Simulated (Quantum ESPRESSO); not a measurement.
# BN, zinc blende: the electronic dielectric constant against change of volume

How does ε∞, from linear response (ph.x, fixed occupations, ions clamped), follow the change of volume?

Calculated with Quantum ESPRESSO 7.5, PBEsol, GBRV 1.5 ultrasoft potentials, cutoff 680 eV, Fermi–Dirac smearing 0.02 eV, k-mesh 13×13×13, no spin polarisation, no spin-orbit coupling.

Reference cell, relaxed at zero pressure with PBEsol (F-43m): a = 2.5504 Å, b = 2.5504 Å, c = 2.5504 Å, α = 60.00°, β = 60.00°, γ = 60.00°.

```
atom       x       y       z
   N  0.7500  0.7500  0.7500
   B  0.0000  0.0000  0.0000
```

| change of volume (%) | V (Å³/atom) | ε∞ | gap (eV) |
| --- | --- | --- | --- |
| −6 | 5.513 | 4.567 | 4.355 |
| −4 | 5.631 | 4.585 | 4.334 |
| −2 | 5.748 | 4.603 | 4.313 |
| 0 | 5.865 | 4.622 | 4.292 |
| 2 | 5.982 | 4.642 | 4.272 |
| 6 | 6.217 | 4.685 | 4.230 |

**Question.** Give the ε∞ and the long-wavelength refractive index at x = 4, a row left out above (x is the first column).

Least squares with ε = e0 + e1 x + e2 x² gives e0 = 4.6221, e1 = 0.0098071 and e2 = 0.0001101. At x = 4 this is 4.663, so n = √ε = 2.159. The run itself gives 4.663, so the estimate misses by 0.000, a rounding's worth.

Along the table the mean ε∞ rises wherever the smallest gap falls, which need not be its cause. Semilocal functionals tend to give ε∞ too large, the k-mesh wasn't converged for it (a zone-centred mesh of this size overestimates it where the gap is small), and polar lattice vibrations add to the static constant, which isn't calculated here.

Measured cost of this study's runs, whether or not they are used above (Quantum ESPRESSO's pw.x, PBEsol, BN, 2 atoms, k-mesh 13×13×13, cutoff 680.3 eV), all on 4 MPI ranks of Arm Neoverse N1, shared host:

| run | runs | wall time |
| --- | --- | --- |
| cell relaxation | 1 | 6.5 s |
| relaxation of atoms, bands at fixed density and linear response | 7 | 18 s each |

[Logs are printed without paths, hosts, clocks, repeated set-up lines and the standing remarks that a program may print on its own settings, such as how far it seeks lower states.]
